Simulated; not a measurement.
Computed results, one entry a study.

**Convergence of a linear-scaling basis for random alloy of the monolayer 2H MoS2-WS2 line, x = 0.12 (75 atoms)**

The cell holds 75 atoms: 22 Mo, 50 S and 3 W. Cell: a = 15.900 Å, b = 15.900 Å, c = 18.500 Å, α = 90.0°, β = 90.0°, γ = 120.0°. It derives from MoS2 (monolayer 2H MoS2-WS2) and WS2, repeated 5×5×1. monolayer 2H MoS2-WS2: 75 atoms, 3 of 25 Mo sites given to W at random, cell and internal coordinates interpolated linearly between the end members (Vegard's rule); not relaxed, displaced by a Gaussian of 0.02 A. Lattice constants are starting values near those of PBE. Vacuum lies along c.

- method: Kohn-Sham DFT, PBE, PAW (set soft_2), plane waves (and 3 further levels or steps)
- program: unnamed code
- settings of one run: cutoff 420 eV, 1×1×1 k-mesh, fixed occupations, threads 4, repeats 1×1×1, PAW set soft 2
- cost: 11 runs, 53 min in all on 4 threads of Arm Neoverse V1, shared host (the runs of this entry)
- notes: One k-point samples the zone, so gaps and level spacings can miss the band edges. The geometry was built by rule, was displaced at random and isn’t relaxed at this level: its force components are 0.38 eV/Å r.m.s. The host structure and its lattice constant were typed by rule, without a check against the phase diagram. Beside vacuum, support functions can miss their usual error bounds without a warning. The levels lack spin–orbit coupling, which is large for the heavy elements here.
- free energy per atom: -2471.4083 eV/atom
- r.m.s. force component: 0.3806 eV/Å
- spacing of highest filled and lowest empty level: 1.939 eV
- potential in mid-vacuum, over the Fermi level: 5.925 eV
- wall time of the 11 DFT runs: 53 min

Against plane waves at 750 eV, the forces differ by 0.13 meV/Å (0.034 %) with support functions medium, and by 0.036 meV/Å in the closest run (support functions high). At 75 atoms the fastest of the runs at a preset level, support functions low, takes 1.4 times the time of plane waves, in 13 SCF cycles against 13.

[Hosts, paths, dates, database ids (printed as entryN), source tags and the programs' standing remarks are cut or masked in the printed files.]
